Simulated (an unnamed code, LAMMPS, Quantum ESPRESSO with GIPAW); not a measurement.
# Al14Sr4O25: 27Al MQMAS, from peak positions to sites

The model is an aluminate glass of 43 atoms, Al14Sr4O25, relaxed by DFT; shifts by GIPAW (PBE, against aqueous Al3+), field gradients by PAW. The triple-quantum MAS spectrum is simulated at 20 T (222.1 MHz, spin 5/2), sheared, with both axes in ppm so that δ_F1 = δ_iso − (10/17) δ_QIS and the centre of gravity δ_F2 = δ_iso + δ_QIS.

```
ridge  atoms  δ_F1 (ppm)  δ_F2 (ppm)
    1      1       98.67       76.28
    2      1       98.25       67.55
    3      1       94.15       74.59
    4      1       92.74       74.22
    5      1       92.51       70.51
    6      1       90.99       63.49
    7      1       89.85       57.79
    8      1       86.51       36.93
    9      1       82.43       74.62
   10      1       81.60       69.80
   11      1       81.22       65.12
   12      1       63.50       40.70
   13      1       63.47       53.54
   14      1       59.51       38.10
```

**Question.** Find δ_iso and P_Q for each ridge.

δ_iso = (17 δ_F1 + 10 δ_F2) / 27 and δ_QIS = (17/27)(δ_F2 − δ_F1) = −6000 (P_Q/ν0)² ppm, with P_Q = |C_Q| (1 + η²/3)^½.

```
ridge  δ_iso (ppm)  P_Q (MHz)  surroundings in the model  mean bond (Å)  bridge angle (°)
    1         90.4      10.76                      Al[4]          1.778                 -
    2         86.9      12.60                      Al[4]          1.790                 -
    3         86.9      10.06                      Al[4]          1.781               115
    4         85.9       9.79                      Al[4]          1.802               110
    5         84.4      10.67                      Al[4]          1.770               130
    6         80.8      11.93                      Al[4]          1.781               116
    7         78.0      12.88                      Al[4]          1.798               112
    8         68.1      16.02                      Al[4]          1.810               118
    9         79.5       6.36                      Al[4]          1.778               138
   10         77.2       7.81                      Al[4]          1.787               120
   11         75.3       9.13                      Al[4]          1.790               132
   12         55.1      10.86                      Al[5]          1.877               132
   13         59.8       7.17                      Al[4]          1.817               121
   14         51.6      10.53                      Al[5]          1.898               125
```

The last columns come from the model and can't be read from the spectrum alone. Sites with P_Q over about 8 MHz are hard to excite and would be weak in a measured spectrum. By surroundings the 27Al shifts are Al[4]: 59.8 to 90.4; Al[5]: 51.6 to 55.1 ppm. The shares of structural units belong to this one small cell, cooled at 20 K/ps, and are not those of a real glass; strain and the lack of motion tend to raise C_Q of tetrahedral and modifier sites. Non-bridging oxygen on aluminium is rare in real glasses unless modifiers are in large excess, and a fast quench makes more of it. In tests on four oxide crystals this set-up gave field gradients 4 to 9 % above those of a second PAW code at oxygen, and 6 % below at Al in corundum. The response used a single k-point, (¼, ¼, ¼). In tests on three oxide cells of about 25 atoms that left errors of 1 to 3.5 ppm on Si and Al, under 1 ppm on B, Li and H and 5 to 12 ppm on O (r.m.s., against a shifted 2×2×2 mesh); other nuclei were not tested. Spans missed by up to 10 ppm on Si and Al and by tens of ppm on O, so none are given for anions. The reference line of 27Al has a scatter of 4.0 ppm.

Wall times in the study that this comes from, which may hold more runs than are used here (PBE, Sr4Al14O25, 43 atoms), on shared hosts:

| program | run | k-mesh | cutoff | hardware | wall time |
| --- | --- | --- | --- | --- | --- |
| unnamed code | SCF and fields at the nuclei | 2×2×2 | 420 eV | 4 threads of Arm Neoverse V1 | 27 s |

Each time is that of one step. Some steps read the files of earlier runs, which need not all be listed here.

[Logs are printed without paths, hosts, clocks, repeated set-up lines and the standing remarks that a program may print on its own settings, such as how far it seeks lower states.]

[Hosts, paths, dates, database ids (printed as entryN), source tags and the programs' standing remarks are cut or masked in the printed files.]

[Where a shifted k mesh is named, it is that of the shielding runs; field gradients and relaxations by the unnamed code can have run on the unshifted mesh.]

[This study's Quantum ESPRESSO runs used a patched development version (8.0dev).]
